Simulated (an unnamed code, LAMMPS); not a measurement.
# Molecular dynamics of glassy 48SiO2-28B2O3-12MgO-12K2O (mol %) (172 atoms), part 2 of 3

How do the atoms of glassy 48SiO2-28B2O3-12MgO-12K2O (mol %) (172 atoms) move, and what local order do they keep?

unnamed code; Kohn-Sham DFT, LDA, PAW (set soft_2), plane waves.

The cell: 24 Si, 28 B, 6 Mg, 12 K and 102 O. The quench rate of 20 K/ps is orders of magnitude faster than experiment. The starting topology of bonds comes from the classical model. The Brillouin zone is sampled at Γ only, in a cell whose shortest periodic width is 13 Å.

So far. Step 3 (Single point at the start): The r.m.s. force component of 0.87 eV/Å sets the starting point.

### Step 4. Dynamics started at 300 K

A Nosé–Hoover thermostat steers the temperature while disturbing the dynamics little. The time step is 1.0 fs.

Input file input.yaml:

```yaml
crystal:
  lattice:
    - [13.16965, 0.0, 0.0]
    - [0.0, 13.16965, 0.0]
    - [0.0, 0.0, 13.16965]
  atoms:
    [... the 172 atom lines of step 3 ...]
kpoints:
  mp_grid: { grid: [1, 1, 1] }
hamiltonian:
  xc: lda
scf:
  occupations: { method: gaussian, width: 0.025 }
output:
  forces: true
md:
  timestep: 1.0
  n_steps: 70
  ensemble: nvt_nose_hoover
  temperature: 300
  initial_velocities: maxwell_boltzmann
  seed: 4351
```

Launch:

```bash
dft run input.yaml --threads 4 --pin off --max-ram 8192MiB --backend cpu --events-out ev --progress --plain --runs-dir out
```

Numbers of over 12 decimals in the logs are rounded to 6 here.

Output:

```text
Warning: md: disabling space-group detection — thermal motion breaks the input geometry's symmetry, so no spatial operation reduces the k-mesh or symmetrises the density; time reversal is kept, so that k and −k are solved as one point where they differ and the mesh holds both, and exact exchange and, on two spinor components, a DFT+U term hold to it where the run has them: [...]
[...]
Crystal: 172 atoms, lattice volume = 2284.140 Å³
Basis set: ecut = 420 eV, 44473 PW (Γ)
Bands: 652, of which v1, the nominal top of the filled ones, is band 480 counted from 1 (479 counted from 0)
Symmetry: 1 space group operations
k-points: 1
[...]
SCF iter   1: F=—  HF=-104967.205259 eV  |F-HF|=—  |Δ(HF+E_count)|=         —  Δρ=1.26e-2  dr2=3.56e0  ethr=1.77e-3  ⟨swp⟩=7.0  Hψ=3125  notcnv=0  defer=129
[...]
SCF iter  12: F=-104966.104067 eV  HF=-104966.104067 eV  |F-HF|=4.95e-9  |Δ(HF+E_count)|=   8.13e-9  Δρ=6.36e-7  dr2=1.31e-8  ethr=1.04e-11  ⟨swp⟩=4.0  Hψ=1936  notcnv=0
SCF 1 converged in 12 iterations: F = -104966.104067 eV  dr2 = 1.31e-8
[...]
md step     0: t =     0.00 fs  T =   300.0 K  F+E_penalty+E_count = -104966.10406691 eV  E_kin = 6.631038 eV  conserved = -104959.47302896 eV  (12 SCF iters)
[... from here on, the SCF cycles and remarks between the steps are left out ...]
md step     1: t =     1.00 fs  T =   299.2 K  F+E_penalty+E_count = -104966.08562222 eV  E_kin = 6.612412 eV  conserved = -104959.47321117 eV  (9 SCF iters)
md step     2: t =     2.00 fs  T =   300.5 K  F+E_penalty+E_count = -104966.11701763 eV  E_kin = 6.643054 eV  conserved = -104959.47396664 eV  (9 SCF iters)
md step     3: t =     3.00 fs  T =   303.6 K  F+E_penalty+E_count = -104966.18576929 eV  E_kin = 6.710603 eV  conserved = -104959.47516956 eV  (9 SCF iters)
md step     4: t =     4.00 fs  T =   307.5 K  F+E_penalty+E_count = -104966.27252096 eV  E_kin = 6.795934 eV  conserved = -104959.47657286 eV  (9 SCF iters)
md step     5: t =     5.00 fs  T =   311.1 K  F+E_penalty+E_count = -104966.35506977 eV  E_kin = 6.877163 eV  conserved = -104959.47784136 eV  (5 SCF iters)
md step     6: t =     6.00 fs  T =   313.7 K  F+E_penalty+E_count = -104966.41369993 eV  E_kin = 6.934909 eV  conserved = -104959.47862320 eV  (4 SCF iters)
md step     7: t =     7.00 fs  T =   314.8 K  F+E_penalty+E_count = -104966.43658573 eV  E_kin = 6.957586 eV  conserved = -104959.47866642 eV  (4 SCF iters)
md step     8: t =     8.00 fs  T =   314.2 K  F+E_penalty+E_count = -104966.42349066 eV  E_kin = 6.944983 eV  conserved = -104959.47794074 eV  (4 SCF iters)
md step     9: t =     9.00 fs  T =   312.6 K  F+E_penalty+E_count = -104966.38600600 eV  E_kin = 6.908448 eV  conserved = -104959.47669343 eV  (4 SCF iters)
md step    10: t =    10.00 fs  T =   310.7 K  F+E_penalty+E_count = -104966.34355376 eV  E_kin = 6.866948 eV  conserved = -104959.47538662 eV  (9 SCF iters)
md step    11: t =    11.00 fs  T =   309.5 K  F+E_penalty+E_count = -104966.31625647 eV  E_kin = 6.840131 eV  conserved = -104959.47450493 eV  (4 SCF iters)
md step    12: t =    12.00 fs  T =   309.5 K  F+E_penalty+E_count = -104966.31757496 eV  E_kin = 6.841175 eV  conserved = -104959.47433357 eV  (4 SCF iters)
md step    13: t =    13.00 fs  T =   310.9 K  F+E_penalty+E_count = -104966.35000052 eV  E_kin = 6.872601 eV  conserved = -104959.47484235 eV  (4 SCF iters)
md step    14: t =    14.00 fs  T =   313.4 K  F+E_penalty+E_count = -104966.40548088 eV  E_kin = 6.926636 eV  conserved = -104959.47574178 eV  (4 SCF iters)
md step    15: t =    15.00 fs  T =   316.2 K  F+E_penalty+E_count = -104966.46977002 eV  E_kin = 6.989399 eV  conserved = -104959.47665369 eV  (4 SCF iters)
md step    16: t =    16.00 fs  T =   318.8 K  F+E_penalty+E_count = -104966.52827175 eV  E_kin = 7.046593 eV  conserved = -104959.47726580 eV  (4 SCF iters)
md step    17: t =    17.00 fs  T =   320.7 K  F+E_penalty+E_count = -104966.57096967 eV  E_kin = 7.088355 eV  conserved = -104959.47741206 eV  (4 SCF iters)
md step    18: t =    18.00 fs  T =   321.8 K  F+E_penalty+E_count = -104966.59513385 eV  E_kin = 7.111959 eV  conserved = -104959.47707985 eV  (4 SCF iters)
md step    19: t =    19.00 fs  T =   322.2 K  F+E_penalty+E_count = -104966.60565169 eV  E_kin = 7.122184 eV  conserved = -104959.47637386 eV  (4 SCF iters)
md step    20: t =    20.00 fs  T =   322.6 K  F+E_penalty+E_count = -104966.61347631 eV  E_kin = 7.129804 eV  conserved = -104959.47546987 eV  (9 SCF iters)
md step    21: t =    21.00 fs  T =   323.4 K  F+E_penalty+E_count = -104966.63288927 eV  E_kin = 7.148894 eV  conserved = -104959.47457288 eV  (4 SCF iters)
md step    22: t =    22.00 fs  T =   325.5 K  F+E_penalty+E_count = -104966.67827809 eV  E_kin = 7.193638 eV  conserved = -104959.47387741 eV  (4 SCF iters)
md step    23: t =    23.00 fs  T =   329.1 K  F+E_penalty+E_count = -104966.76107880 eV  E_kin = 7.275309 eV  conserved = -104959.47352681 eV  (4 SCF iters)
[...]
md step    63: t =    63.00 fs  T =   498.9 K  F+E_penalty+E_count = -104971.24817667 eV  E_kin = 11.026353 eV  conserved = -104959.47931902 eV  (4 SCF iters)
md step    64: t =    64.00 fs  T =   499.8 K  F+E_penalty+E_count = -104971.31049696 eV  E_kin = 11.046736 eV  conserved = -104959.48000595 eV  (4 SCF iters)
md step    65: t =    65.00 fs  T =   499.6 K  F+E_penalty+E_count = -104971.35010357 eV  E_kin = 11.043884 eV  conserved = -104959.48046813 eV  (5 SCF iters)
md step    66: t =    66.00 fs  T =   498.2 K  F+E_penalty+E_count = -104971.36151013 eV  E_kin = 11.012698 eV  conserved = -104959.48050684 eV  (4 SCF iters)
md step    67: t =    67.00 fs  T =   495.6 K  F+E_penalty+E_count = -104971.34603317 eV  E_kin = 10.954817 eV  conserved = -104959.48001207 eV  (3 SCF iters)
md step    68: t =    68.00 fs  T =   492.2 K  F+E_penalty+E_count = -104971.31321591 eV  E_kin = 10.879912 eV  conserved = -104959.47905892 eV  (4 SCF iters)
md step    69: t =    69.00 fs  T =   488.8 K  F+E_penalty+E_count = -104971.27945381 eV  E_kin = 10.804263 eV  conserved = -104959.47791992 eV  (4 SCF iters)
md step    70: t =    70.00 fs  T =   486.2 K  F+E_penalty+E_count = -104971.26373636 eV  E_kin = 10.746569 eV  conserved = -104959.47696927 eV  (9 SCF iters)
SCF converged after 9 iterations
Free energy (F): -104971.263736 eV
[...]
Internal energy: -104971.263736 eV  (E = F + TS)
E sigma→0 (E₀):  -104971.263736 eV
Fermi energy:    4.814405 eV
[...]
--- Forces (eV/Å), atoms counted from 1 ---
  atom   1  Si     0.12951643    -1.22563711     0.63667857
  atom   2  Si    -0.69764165     0.40945404    -0.02947975
  atom   3  Si     1.82770443     1.55749505     1.68127765
  atom   4  Si     2.05026621     0.08903842    -0.31650095
  atom   5  Si     1.10530084    -1.43761355     3.45168321
  atom   6  Si    -1.48797765    -1.70243615     0.32627210
  atom   7  Si    -0.20998681    -0.06570061    -0.21237206
  atom   8  Si     1.32653730    -2.20769625    -2.17650492
  atom   9  Si     0.13807436     0.07327030     0.02681192
  atom  10  Si     0.59106833    -1.37757820    -0.85920234
  atom  11  Si    -1.03422080     1.70754336     1.10141426
  atom  12  Si    -0.54214297     0.12389791    -0.34384009
  atom  13  Si    -0.45000850     0.29995462    -1.75672804
  atom  14  Si    -0.30078727     0.19517606     0.13449662
[...]
atom 171  O      0.54238853     0.31601500     1.08483398
  atom 172  O      0.51112760    -0.78711327     0.55601921
  max |Σ_I F_I| component: 2.45e-4 eV/Å
--- MD trajectory: 70 steps, t = 0.0 → 70.0 fs ---
  final state: T = 486.2 K   F+E_penalty+E_count = -104971.26373636 eV   E_kin = 10.746569 eV
  conserved energy: peak-to-peak 7.753e-3 eV (4.507e-5 eV/atom) over 70.0 fs
```

Elapsed: 28 min, on 4 threads of Arm Neoverse V2, shared host; peak memory 3.8 GiB; 1.8 h of CPU time.

The program notes that it switched symmetry off.

Rows from the run:

```
time (fs)  T (K)  potential (meV/atom)  conserved (meV/atom)
      0.0    300                   0.0                  0.00
      5.0    311                  -1.5                 -0.03
      9.0    313                  -1.6                 -0.02
     14.0    313                  -1.8                 -0.02
     19.0    322                  -2.9                 -0.02
     23.0    329                  -3.8                  0.00
     28.0    373                  -9.5                 -0.02
     33.0    420                 -15.7                 -0.02
     37.0    452                 -20.1                 -0.04
     42.0    456                 -20.9                 -0.03
     47.0    437                 -19.1                  0.00
     51.0    461                 -22.6                 -0.02
     56.0    490                 -27.3                 -0.04
     61.0    496                 -29.0                 -0.03
     65.0    500                 -30.5                 -0.04
     70.0    486                 -30.0                 -0.02
```

Mean square displacement from the first frame to the last: Si 0.034 Å², B 0.076 Å², Mg 0.054 Å², K 0.32 Å², O 0.083 Å².

Mean square displacement against time lag:

```
time lag (fs)   B (Å²)   K (Å²)  Mg (Å²)   O (Å²)  Si (Å²)
          1.0   8.9e-5   7.9e-5   3.6e-5   5.2e-5   2.7e-5
          2.0   3.5e-4   3.2e-4   1.4e-4   2.1e-4   1.1e-4
          3.0   7.9e-4   7.1e-4   3.2e-4   4.7e-4   2.4e-4
          5.0  0.00212  0.00197   8.9e-4  0.00128   6.7e-4
          6.0  0.00298  0.00284  0.00127  0.00182   9.5e-4
          8.0  0.00497  0.00506  0.00223  0.00315  0.00164
          9.0  0.00607  0.00640  0.00280  0.00392  0.00204
         10.0  0.00718  0.00791  0.00342  0.00475  0.00247
         12.0  0.00942   0.0114  0.00483  0.00658  0.00341
         13.0   0.0105   0.0134  0.00561  0.00756  0.00391
         15.0   0.0125   0.0178  0.00729  0.00963  0.00494
         16.0   0.0134   0.0202  0.00819   0.0107  0.00547
         18.0   0.0150   0.0255   0.0101   0.0129  0.00653
         19.0   0.0157   0.0284   0.0111   0.0141  0.00707
         20.0   0.0163   0.0315   0.0121   0.0152  0.00760
         22.0   0.0174   0.0380   0.0143   0.0176  0.00867
         23.0   0.0179   0.0415   0.0154   0.0188  0.00920
         25.0   0.0188   0.0489   0.0177   0.0213   0.0103
         26.0   0.0193   0.0528   0.0189   0.0225   0.0108
         27.0   0.0198   0.0568   0.0201   0.0238   0.0113
         29.0   0.0208   0.0653   0.0225   0.0264   0.0124
         30.0   0.0213   0.0698   0.0237   0.0278   0.0129
         32.0   0.0225   0.0790   0.0261   0.0305   0.0140
         33.0   0.0232   0.0838   0.0274   0.0319   0.0145
         35.0   0.0245   0.0938   0.0298   0.0348   0.0156
```

Over the second half of 70 fs the temperature averages 471 K, rising from about 454 to 495 K (means over the first and last quarter of that half). The conserved energy stays within 0.045 meV/atom, peak to peak. From first frame to last K has the largest mean square displacement, 0.32 Å² at the end; the farthest move is 0.88 Å. The mean temperature of 471 K lies well off the 300 K of the input, so the thermostat hasn't yet brought the run to equilibrium. The run spans 0.07 ps, too short for its means to be equilibrium values.

### Step 5. Distances and neighbours late in the run

The g(r) is a mean over the second half.

Density 2.34 g/cm³, 13.28 Å³ an atom.

Mean of 13 frames. g(r), total and by pair (bins of 0.2 Å):

```
r (Å)  total   O-O    O-B   O-Si   O-K  O-Mg   B-B
 1.20   0.06  0.00   0.33   0.00  0.00  0.00  0.00
 1.40   2.43  0.00  12.60   0.00  0.00  0.00  0.00
 1.60   2.51  0.00   2.18  12.62  0.00  0.00  0.00
 1.80   0.18  0.00   0.04   0.76  0.00  1.13  0.00
 2.00   0.23  0.00   0.03   0.00  0.00  5.32  0.00
 2.20   0.29  0.38   0.02   0.00  0.11  3.31  0.00
 2.40   1.26  3.36   0.01   0.00  0.31  0.69  0.00
 2.60   1.07  2.42   0.01   0.01  0.66  0.42  2.60
 2.80   0.97  1.35   0.15   0.10  1.23  0.35  2.23
 3.00   0.80  0.56   0.31   0.17  1.44  0.43  0.23
 3.20   0.88  0.72   1.06   0.70  1.39  1.04  0.23
 3.40   1.06  0.78   1.65   1.15  1.23  0.92  0.58
 3.60   1.09  0.66   1.47   1.77  0.95  1.67  0.27
 3.80   1.26  0.72   2.05   2.11  0.70  1.73  0.51
 4.00   1.19  0.77   1.67   1.73  0.89  1.74  0.64
 4.20   1.00  0.90   0.86   1.19  0.85  1.25  1.23
 4.40   0.90  1.05   0.60   0.78  0.92  0.90  1.69
 4.60   1.09  1.48   0.79   0.79  0.97  0.43  1.50
 4.80   1.08  1.42   0.71   0.81  0.96  0.77  1.13
 5.00   1.04  1.32   0.80   0.64  0.97  0.78  1.42
 5.20   0.93  1.04   0.82   0.83  0.88  0.84  1.03
 5.40   0.95  0.90   1.08   0.99  0.93  0.83  1.04
 5.60   0.97  0.81   1.40   1.04  1.02  0.78  0.87
 5.80   0.94  0.80   1.14   1.14  0.90  1.27  0.90
 6.00   1.02  0.89   1.18   1.23  0.97  1.21  0.71
 6.20   1.02  0.92   1.11   1.10  0.94  1.19  0.86
 6.40   0.97  0.91   1.06   1.03  0.98  0.84  1.08
```

(Part 2 of 3 ends here.)

[Logs are printed without paths, hosts, clocks, repeated set-up lines and the standing remarks that a program may print on its own settings, such as how far it seeks lower states.]

[Hosts, paths, dates, database ids (printed as entryN), source tags and the programs' standing remarks are cut or masked in the printed files.]
